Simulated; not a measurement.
# Y on Pd(111): change of the work function, part 2 of 4

How does one ordered layer of Y (fcc site) change the work function of Pd(111), and what dipole does each adsorbate carry?

Plane-wave DFT, PBE, built-in PAW (the session's first sound run).

So far, work function, upper face (eV): step 2 (the clean slab) 5.27.

### Step 3. Adsorbate added

System of this step: YPd16 (Y/Pd(111)). The cell holds 17 atoms: 16 Pd and 1 Y. Its edges and angles: a = 5.501 Å, b = 5.501 Å, c = 27.911 Å, α = 90.0°, β = 90.0°, γ = 60.0°. Vacuum lies along c.

The clean slab as it ended is repeated in the plane and the adsorbate is set on one face; the cell's size fixes the coverage, and the k-mesh shrinks with it to keep the sampling density about even. Adsorbate and upper layers relax, since the dipole depends on the height.

The input, input.yaml:

```yaml
crystal:
  lattice:
    - [5.5012907577, 0.0, 0.0]
    - [2.7506453788, 4.7642575497, 0.0]
    - [0.0, 0.0, 27.9114458121]
  atoms:
    - { symbol: Pd, position: [0.0, 0.0, 0.3224483626] }
    - { symbol: Pd, position: [0.1666666667, 0.1666666667, 0.4029132931] }
    - { symbol: Pd, position: [0.3333333333, 0.3333333333, 0.4851015181] }
    - { symbol: Pd, position: [0.0, 0.0, 0.5676388236] }
    - { symbol: Pd, position: [0.0, 0.5, 0.3224483626] }
    - { symbol: Pd, position: [0.1666666667, 0.6666666667, 0.4029132931] }
    - { symbol: Pd, position: [0.3333333333, 0.8333333333, 0.4851015181] }
    - { symbol: Pd, position: [0.0, 0.5, 0.5676388236] }
    - { symbol: Pd, position: [0.5, 0.0, 0.3224483626] }
    - { symbol: Pd, position: [0.6666666667, 0.1666666667, 0.4029132931] }
    - { symbol: Pd, position: [0.8333333333, 0.3333333333, 0.4851015181] }
    - { symbol: Pd, position: [0.5, 0.0, 0.5676388236] }
    - { symbol: Pd, position: [0.5, 0.5, 0.3224483626] }
    - { symbol: Pd, position: [0.6666666667, 0.6666666667, 0.4029132931] }
    - { symbol: Pd, position: [0.8333333333, 0.8333333333, 0.4851015181] }
    - { symbol: Pd, position: [0.5, 0.5, 0.5676388236] }
    - { symbol: "Y", position: [0.1666666667, 0.1666666667, 0.6775516374] }
kpoints:
  mp_grid: { grid: [6, 6, 1] }
hamiltonian:
  xc: pbe
scf:
  occupations: { method: fermi_dirac, width: 0.1 }
  convergence: { dr2_threshold: 1.0e-08 }
efield:
  axis: 3
  dipole_correction: true
  ramp_position: 0.97
  ramp_width: 0.06
relax:
  f_tol: 0.02
  max_steps: 60
  constraints: [{ sites: [0, 1, 4, 5, 8, 9, 12, 13] }]
output:
  bader: true
  dos: { projected: true, e_range: [-8, 4] }
  write_potential: true
  write_density: true
  volumetric_format: npy
  elf: true
```

Command:

```console
$ dft run input.yaml --threads 4 --pin off --max-ram 6144MiB --backend cpu --events-out ev --progress --plain --runs-dir out
```

Numbers of over 12 decimals in the logs are rounded to 6 here.

The program printed:

```text
[...]
Crystal: 17 atoms, lattice volume = 731.547 Å³
Basis set: ecut = 420 eV, 14283 PW (Γ), exchange–correlation on 80×80×384 points (8 copies of the dense FFT grid, shifted against one another)
Bands: 180, of which v1, the nominal top of the filled ones, is band 150 counted from 1 (149 counted from 0)
Symmetry: 6 space group operations
[...]
k-points: 7 of 36 (time reversal used)
[...]
SCF iter   1: F=—  HF=-115409.661476 eV  |F-HF|=—  |Δ(HF+E_count)|=         —  Δρ=1.10e-2  dr2=1.10e1  ethr=1.77e-3  p=0.285 e·Å  D=7.05e-2 V/Å  ΔV_dip=-1.97 eV  dr2_dipole=2.71e-1  V_vac-E_F(+/−)=2.92/4.88 eV  ⟨swp⟩=7.1  Hψ=4950  notcnv=0  defer=19
[...]
SCF iter  13: F=-115409.515928 eV  HF=-115409.515928 eV  |F-HF|=2.51e-8  |Δ(HF+E_count)|=   9.53e-8  Δρ=5.39e-7  dr2=4.10e-9  ethr=3.34e-12  p=0.291 e·Å  D=7.20e-2 V/Å  ΔV_dip=-2.01 eV  dr2_dipole=3.44e-10  V_vac-E_F(+/−)=3.22/5.23 eV  ⟨swp⟩=15.7  Hψ=9075  notcnv=0
SCF 1 converged in 13 iterations: F = -115409.515928 eV  dr2 = 4.10e-9
[...]
relax step   1: F+E_penalty+E_count = -115409.51592802 eV  Δ(F+E_penalty+E_count) = +0.000e0 eV  max|allowed force component| = 2.741e0 eV/Å  Δτ_max = 0.0000 Å  (13 SCF iters, accepted)
[...]
SCF iter  12: F=-115410.225288 eV  HF=-115410.225288 eV  |F-HF|=4.74e-9  |Δ(HF+E_count)|=   1.64e-8  Δρ=4.45e-7  dr2=3.29e-9  ethr=3.34e-12  p=0.305 e·Å  D=7.55e-2 V/Å  ΔV_dip=-2.11 eV  dr2_dipole=1.88e-12  V_vac-E_F(+/−)=3.12/5.23 eV  ⟨swp⟩=8.3  Hψ=7245  notcnv=0
SCF 2 converged in 12 iterations: F = -115410.225288 eV  dr2 = 3.29e-9
relax step   2: F+E_penalty+E_count = -115410.22528761 eV  Δ(F+E_penalty+E_count) = -7.094e-1 eV  max|allowed force component| = 3.088e0 eV/Å  Δτ_max = 0.1992 Å  (12 SCF iters, accepted)
SCF iter   1: F=—  HF=-115410.986433 eV  |F-HF|=—  |Δ(HF+E_count)|=         —  Δρ=3.71e-3  dr2=1.49e-1  ethr=4.18e-4  p=0.305 e·Å  D=7.55e-2 V/Å  ΔV_dip=-2.11 eV  dr2_dipole=1.19e-3  V_vac-E_F(+/−)=3.13/5.24 eV  ⟨swp⟩=5.1  Hψ=3751  notcnv=0  defer=70
[...]
SCF iter  12: F=-115410.969513 eV  HF=-115410.969513 eV  |F-HF|=1.60e-9  |Δ(HF+E_count)|=   2.99e-8  Δρ=5.10e-7  dr2=4.68e-9  ethr=3.34e-12  p=0.329 e·Å  D=8.15e-2 V/Å  ΔV_dip=-2.27 eV  dr2_dipole=2.00e-10  V_vac-E_F(+/−)=2.95/5.23 eV  ⟨swp⟩=14.7  Hψ=8175  notcnv=0
SCF 3 converged in 12 iterations: F = -115410.969513 eV  dr2 = 4.68e-9
[...]
relax step   3: F+E_penalty+E_count = -115410.96951281 eV  Δ(F+E_penalty+E_count) = -7.442e-1 eV  max|allowed force component| = 3.147e0 eV/Å  Δτ_max = 0.1949 Å  (12 SCF iters, accepted)
[...]
relax step   4: F+E_penalty+E_count = -115411.62419852 eV  Δ(F+E_penalty+E_count) = -6.547e-1 eV  max|allowed force component| = 2.619e0 eV/Å  Δτ_max = 0.1929 Å  (13 SCF iters, accepted)
[...]
relax step   5: F+E_penalty+E_count = -115412.05253156 eV  Δ(F+E_penalty+E_count) = -4.283e-1 eV  max|allowed force component| = 1.216e0 eV/Å  Δτ_max = 0.1939 Å  (12 SCF iters, accepted)
[...]
relax step   6: F+E_penalty+E_count = -115412.21520583 eV  Δ(F+E_penalty+E_count) = -1.627e-1 eV  max|allowed force component| = 7.788e-1 eV/Å  Δτ_max = 0.1479 Å  (13 SCF iters, accepted)
[...]
relax step   7: F+E_penalty+E_count = -115412.27595265 eV  Δ(F+E_penalty+E_count) = -6.075e-2 eV  max|allowed force component| = 7.462e-2 eV/Å  Δτ_max = 0.1466 Å  (13 SCF iters, accepted)
SCF iter   1: F=—  HF=-115412.281179 eV  |F-HF|=—  |Δ(HF+E_count)|=         —  Δρ=1.52e-3  dr2=1.59e-2  ethr=8.10e-5  p=0.418 e·Å  D=1.03e-1 V/Å  ΔV_dip=-2.89 eV  dr2_dipole=5.76e-4  V_vac-E_F(+/−)=2.34/5.23 eV  ⟨swp⟩=3.0  Hψ=2395  notcnv=0  defer=67
[...]
SCF iter  11: F=-115412.277826 eV  HF=-115412.277826 eV  |F-HF|=1.78e-9  |Δ(HF+E_count)|=   9.65e-9  Δρ=3.70e-7  dr2=2.41e-9  ethr=3.34e-12  p=0.418 e·Å  D=1.03e-1 V/Å  ΔV_dip=-2.89 eV  dr2_dipole=3.82e-11  V_vac-E_F(+/−)=2.34/5.23 eV  ⟨swp⟩=8.0  Hψ=6908  notcnv=0
SCF 8 converged in 11 iterations: F = -115412.277826 eV  dr2 = 2.41e-9
relax step   8: F+E_penalty+E_count = -115412.27782583 eV  Δ(F+E_penalty+E_count) = -1.873e-3 eV  max|allowed force component| = 1.578e-2 eV/Å  Δτ_max = 0.0371 Å  (11 SCF iters, accepted)
NSCF: frozen V_eff on 7 k-points
[...]
SCF converged after 11 iterations
Free energy (F): -115412.277826 eV
[...]
Internal energy: -115411.360264 eV  (E = F + TS)
E sigma→0 (E₀):  -115411.819045 eV
Entropy (-TS):   -0.917562 eV (-53.974 meV/atom)
Fermi energy:    4.495707 eV
Dipole field:    D = 0.103411 V/Å  (p = 0.418067 e·Å, saw-weighted, corrected)
Work function:   Φ+ = 2.3413 eV   Φ− = 5.2277 eV
[...]
--- Forces (eV/Å), atoms counted from 1 ---
  atom   1  Pd     0.01271024     0.00733826    -0.31086942
  atom   2  Pd    -0.00000000    -0.00000000     0.44314822
  atom   3  Pd     0.00137452     0.00079358     0.01517174
  atom   4  Pd    -0.01042872    -0.00602102    -0.01484696
  atom   5  Pd     0.00000000    -0.01467652    -0.31086942
  atom   6  Pd     0.06045900    -0.03490602     0.26571624
  atom   7  Pd     0.00000000    -0.00158716     0.01517174
  atom   8  Pd    -0.00000000     0.01204205    -0.01484696
  atom   9  Pd    -0.01271024     0.00733826    -0.31086942
  atom  10  Pd    -0.00000000     0.06981204     0.26571624
  atom  11  Pd    -0.00137452     0.00079358     0.01517174
  atom  12  Pd     0.01042872    -0.00602102    -0.01484696
  atom  13  Pd     0.00000000     0.00000000    -0.30153207
  atom  14  Pd    -0.06045900    -0.03490602     0.26571624
  atom  15  Pd    -0.00000000     0.00000000     0.00181483
  atom  16  Pd     0.00000000    -0.00000000    -0.01577595
  atom  17  Y      0.00000000    -0.00000000     0.00683186
  max |Σ_I F_I| component: 1.69e-6 eV/Å
--- Band table (eV; the first three rows and the last of 7) ---
  k-point 0: bands = [... 146 lower, 4.6988, 4.6988, 4.7186, 4.8344, 4.8344, 4.8393, 5.0787, 5.4822, ... 26 higher]
  k-point 1: bands = [... 146 lower, 4.4691, 4.4979, 4.5338, 4.6262, 4.6394, 4.6437, 4.9614, 5.3867, ... 26 higher]
  k-point 2: bands = [... 146 lower, 4.2060, 4.3565, 4.3588, 4.3826, 4.4204, 4.6009, 4.6310, 5.1022, ... 26 higher]
  k-point 6: bands = [... 146 lower, 4.2103, 4.2366, 4.2628, 4.2672, 4.2814, 4.3204, 4.3250, 4.3338, ... 26 higher]
--- Relaxed structure (8 steps of the walk, 8 accepted, 0 SCFs on fresh bases) ---
  F+E_penalty+E_count = -115412.27782583 eV   max|allowed force component| = 1.578e-2 eV/Å
  atoms:
    - { symbol: Pd, position: [-1.7959490104491815e-17, -1.7959490104491818e-17, 0.3224483626] }
    - { symbol: Pd, position: [0.166667, 0.166667, 0.4029132931] }
    - { symbol: Pd, position: [0.334705, 0.334705, 0.486356] }
    - { symbol: Pd, position: [-0.00379696, -0.00379696, 0.568723] }
    - { symbol: Pd, position: [-2.7755575615628914e-17, 0.500000, 0.3224483626] }
    - { symbol: Pd, position: [0.166667, 0.666667, 0.4029132931] }
    - { symbol: Pd, position: [0.334705, 0.830591, 0.486356] }
    - { symbol: Pd, position: [-0.00379696, 0.507594, 0.568723] }
    - { symbol: Pd, position: [0.500000, -1.7959490104895715e-17, 0.3224483626] }
    - { symbol: Pd, position: [0.666667, 0.166667, 0.4029132931] }
    - { symbol: Pd, position: [0.830591, 0.334705, 0.486356] }
    - { symbol: Pd, position: [0.507594, -0.00379696, 0.568723] }
    - { symbol: Pd, position: [0.500000, 0.500000, 0.3224483626] }
    - { symbol: Pd, position: [0.666667, 0.666667, 0.4029132931] }
    - { symbol: Pd, position: [0.833333, 0.833333, 0.483992] }
    - { symbol: Pd, position: [0.500000, 0.500000, 0.579597] }
    - { symbol: Y, position: [0.166667, 0.166667, 0.639922] }
--- Bader charges: 17 sites ---
  site symbol  charge [e]  shift [e]
     0     Pd     -0.0275     0.0000
     1     Pd      0.0337     0.0000
     2     Pd     -0.0037     0.0000
     3     Pd     -0.3254     0.0000
     4     Pd     -0.0275     0.0000
     5     Pd      0.0292     0.0000
     6     Pd     -0.0037     0.0000
     7     Pd     -0.3253     0.0000
     8     Pd     -0.0275     0.0000
     9     Pd      0.0292     0.0000
    10     Pd     -0.0037     0.0000
    11     Pd     -0.3254     0.0000
    12     Pd     -0.0262     0.0000
    13     Pd      0.0292     0.0000
    14     Pd     -0.0306     0.0000
    15     Pd     -0.2969     0.0000
    16      Y      1.3020     0.0001
  estimated error of the sums over rays = 4.0e-4 e
```

Run time: 4 min. Hardware: 4 threads of Arm Neoverse V2, shared host; peak memory 3.1 GiB.

The steps of the relaxation:

```csv
step,energy less that of the first step (eV),largest force component (eV/Å)
1,0.0000,2.7414
2,-0.7094,3.0882
3,-1.4536,3.1474
4,-2.1083,2.6185
5,-2.5366,1.2159
6,-2.6993,0.7788
7,-2.7600,0.0746
8,-2.7619,0.0158
```

The run keeps the 6 symmetry operations that it works with, so distortions that break them were not tested.

The atoms that moved most (Å):

```csv
atom,dx,dy,dz,length
Y17,0.000,0.000,-1.050,1.050
Pd16,0.000,0.000,0.334,0.334
Pd4,-0.031,-0.018,0.030,0.047
Pd8,0.000,0.036,0.030,0.047
Pd12,0.031,-0.018,0.030,0.047
Pd11,-0.011,0.007,0.035,0.037
Pd7,0.000,-0.013,0.035,0.037
Pd3,0.011,0.007,0.035,0.037
```

This step gave:

| Quantity | Value |
| --- | --- |
| energy at zero smearing | -115411.8190 eV |
| work function, upper face | 2.341 eV |
| work function, lower face | 5.228 eV |
| dipole along the normal | 0.4181 e·Å |
| step between the vacuum levels | -2.886 eV |

Running mean over 2.246 Å of the planar mean; the ramp of the sawtooth is left out. The electron's electrostatic potential energy less the Fermi level by z:

z (Å), electron's electrostatic potential energy less the Fermi level (eV) and a bar from the least value:
```
      3.5       5.23 ##############################
      4.0       5.23 ##############################
      4.5       5.23 ##############################
      5.0       5.22 ##############################
      5.5       5.21 ##############################
      6.0       5.17 ##############################
      6.5       5.01 ##############################
      7.0       4.37 ############################
      7.5       1.77 #######################
      8.0      -3.13 ############
      8.5      -7.03 ####
      9.0      -8.26 #
      9.5      -8.43 #
     10.0      -8.48 #
     10.5      -8.51 #
     11.0      -8.54 
     11.5      -8.46 #
     12.0      -8.08 #
     12.5      -7.89 ##
     13.0      -8.20 #
     13.5      -8.44 #
     14.0      -8.15 #
     14.5      -7.39 ###
     15.0      -7.27 ###
     15.5      -8.08 #
     16.0      -8.75 
     16.5      -8.56 
     17.0      -6.34 #####
     17.5      -3.32 ############
     18.0      -1.85 ###############
     18.5      -1.25 ################
     19.0      -0.13 ###################
     19.5       1.12 #####################
     20.0       1.82 #######################
     20.5       2.11 #######################
     21.0       2.24 ########################
     21.5       2.30 ########################
     22.0       2.32 ########################
     22.5       2.33 ########################
     23.0       2.34 ########################
     23.5       2.34 ########################
     24.0       2.34 ########################
     24.5       2.34 ########################
```

The density of states has structure finer than the step of the table below, so its rows give means over 0.25 eV, whole bins alone (the curve runs from -8 to 1.98 eV). Peaks (eV: height): -3.310: 56.0, -2.680: 59.4, -2.320: 50.4, -2.200: 61.7, -1.680: 46.6, -1.020: 51.1, -0.240: 62.7.

The density of states by energy, zero at the Fermi level; means over each step:

energy (eV), density of states (states/eV a cell) and a bar:
```
    -6.75        0.0 
    -6.50        0.5 
    -6.25        1.0 #
    -6.00        1.1 #
    -5.75        1.2 #
    -5.50        2.3 ##
    -5.25        3.4 ##
    -5.00        6.9 #####
    -4.75       19.5 ##############
    -4.50       30.3 #####################
    -4.25       37.3 ##########################
    -4.00       29.3 ####################
    -3.75       28.2 ####################
    -3.50       22.1 ###############
    -3.25       28.5 ####################
    -3.00       32.4 #######################
    -2.75       36.9 ##########################
    -2.50       37.8 ##########################
    -2.25       43.2 ##############################
    -2.00       32.1 ######################
    -1.75       31.3 ######################
    -1.50       29.5 ####################
    -1.25       33.2 #######################
    -1.00       40.4 ############################
    -0.75       31.5 ######################
    -0.50       29.5 ####################
    -0.25       41.8 #############################
     0.00       28.2 ####################
     0.25        9.6 #######
     0.50        4.6 ###
     0.75        7.5 #####
     1.00        9.4 #######
     1.25        6.9 #####
     1.50        8.2 ######
     1.75        7.5 #####
```

Projected DOS per atom over height of the atomic layer and energy from the Fermi level. Layers: Pd4 Pd4 Pd4 Pd4 Y from below.

Ten even steps from '_' (0.00 states/eV) to '@' (4.25 states/eV), each cell a mean:
```
________@@
________++
________--
________..
++++==::..
++====--..
++--++++..
==--++==..
++----==..
**++++++..
==++==++::
::--==++..
------==__
--**====__
..====--..
__________
__________
__________
__________
__________
__________
__________
```
Columns: height of the atomic layer (Å) from 9 to 17.9 (not evenly spaced); rows upwards: energy from the Fermi level (eV) from -7.96 to 1.95.

Valence density in the ca plane at fractional y = 0.167, with atoms of Pd and Y within 0.2 Å of it. It is the smooth field of the valence electrons, not physical close to the nuclei.

Values in e/Å³, 8 rows by 16 columns, each cell a mean:
```
 1  0  0  0  1  1  1  1  0  0  0  0  0  0  0  0
 0  1  3  0  1  0  0  0  0  0  0  0  0  0  0  0
 0  2 11  1  0  0  0  0  0  0  0  0  0  0  0  0
 0  1  4  0  0  0  0  0  0  0  0  0  0  0  0  0
 1  0  0  0  1  1  1  1  0  0  0  0  0  0  0  0
 0  1  3  0  1  0  0  0  1  1  0  0  0  0  0  0
 0  2 11  1  0  0  0  0  2  3  0  0  0  0  0  0
 0  1  4  0  0  0  0  0  1  1  0  0  0  0  0  0
```
Columns run along c (16.0 Å, from fractional 0.32 to 0.90 of the cell), rows up along a (5.5 Å). Atoms in or near the plane, at fractional coordinates: Pd at (0.40, 0.17), Pd at (0.40, 0.67), Y at (0.64, 0.17).

ELF in the ca plane at fractional y = 0.167, with atoms of Pd and Y within 0.2 Å of it. It is the smooth field of the valence electrons, not physical close to the nuclei.

Values, 8 rows by 16 columns, each cell a mean:
```
0.34 0.19 0.20 0.19 0.37 0.24 0.29 0.33 0.20 0.12 0.12 0.19 0.08 0.01 0.00 0.00
0.23 0.26 0.43 0.21 0.25 0.20 0.21 0.24 0.24 0.15 0.13 0.09 0.03 0.01 0.00 0.00
0.21 0.35 0.42 0.27 0.21 0.17 0.18 0.22 0.21 0.17 0.11 0.05 0.02 0.00 0.00 0.00
0.23 0.27 0.44 0.22 0.23 0.19 0.21 0.24 0.24 0.15 0.13 0.09 0.03 0.01 0.00 0.00
0.34 0.19 0.20 0.19 0.37 0.24 0.29 0.33 0.21 0.11 0.12 0.19 0.08 0.01 0.00 0.00
0.23 0.26 0.43 0.21 0.24 0.19 0.20 0.25 0.51 0.66 0.15 0.26 0.15 0.03 0.00 0.00
0.21 0.35 0.42 0.27 0.20 0.16 0.19 0.22 0.67 0.73 0.21 0.27 0.19 0.04 0.00 0.00
0.23 0.27 0.44 0.22 0.23 0.19 0.20 0.25 0.54 0.69 0.15 0.26 0.16 0.03 0.00 0.00
```
Columns run along c (16.0 Å, from fractional 0.32 to 0.90 of the cell), rows up along a (5.5 Å). Atoms in or near the plane, at fractional coordinates: Pd at (0.40, 0.17), Pd at (0.40, 0.67), Y at (0.64, 0.17).

Electrostatic potential energy in the ca plane at fractional y = 0.167, with atoms of Pd and Y within 0.2 Å of it. With pseudopotentials it is smooth inside the atoms' cores, unlike the true potential.

Ten even steps from '0' (-47 eV) to '9' (8 eV), each cell a mean:
```
56899989999755799865788888889999999999999999
56899989999755799865789999999999999999999999
78998656899877899987899999999999999999999999
99985101589999999999999999999999999999999999
99984000389999999999999999999999999999999999
99984000489999999999999999999999999999999999
88997323799988999988899999999999999999999999
57899878999866899866799999999999999999999999
46899999999755799865689988899999999999999999
67899878999866899876788766789999999999999999
88997323699988999988886311478999999999999999
99984000489999999999984000168999999999999999
99984000389999999999983000158999999999999999
89986101589999999999985100268999999999999999
78998656899877899987887534688999999999999999
```
Columns run along c (16.0 Å, from fractional 0.32 to 0.90 of the cell; values clipped at the 3rd and 97th percentile), rows up along a (5.5 Å). Atoms in or near the plane, at fractional coordinates: Pd at (0.40, 0.17), Pd at (0.40, 0.67), Y at (0.64, 0.17).

The relaxation took 8 steps and lowered the energy by 2.8 eV; the largest force on the free atoms ends at 0.016 eV/Å.

By hand: a sheet of dipoles makes a step −p/(ε₀A) in the electron's potential. With e/ε₀ = 180.95 V·Å, p = 0.4181 e·Å and A = 26.21 Å², that is −180.95 × (0.4181) / 26.21 = -2.886 eV, and the two vacuum levels of the run differ by -2.886 eV.

The covered face has 2.34 eV, -2.93 eV against the clean one; the bare back face has moved by -0.02 eV, a measure of how thin the slab is.

### Step 4. Work function against coverage

This step: plane-wave DFT, PBE, built-in PAW; work function against coverage.

The runs are now put side by side.

This step gave:

* work function of the clean face: 5.268 eV
* largest change of the work function: -2.927 eV

The work function of the covered face by coverage:

```csv
coverage (adsorbates/nm²),work function of the covered face (eV)
0.00,5.27
3.82,2.34
```

The dipole per adsorbate comes from the change of the cell's dipole. Coverage, by row:

```
coverage (1/nm²)  coverage (ML)  work function (eV)  change (eV)  dipole per adsorbate, positive end outwards (debye)  mean height of the added atoms over the highest substrate atom (Å)
           3.815           0.25               2.341       -2.927                                                2.022                                                               1.684
```

[end of part 2 of 4]

[Logs are printed without paths, hosts, clocks, repeated set-up lines and the standing remarks that a program may print on its own settings, such as how far it seeks lower states.]

[Hosts, paths, dates, database ids (printed as entryN), source tags and the programs' standing remarks are cut or masked in the printed files.]

[Maps of the electrostatic potential energy from the program leave out the sawtooth potential of an applied field or a dipole correction, so their vacuum need not be flat; planar profiles and work functions include it.]

[The density of states shown here was stored with 400 of the rows of the run's finer table, so its peaks can read low, often by over a quarter, or be missed, and its means over a window can be off by a tenth or more.]
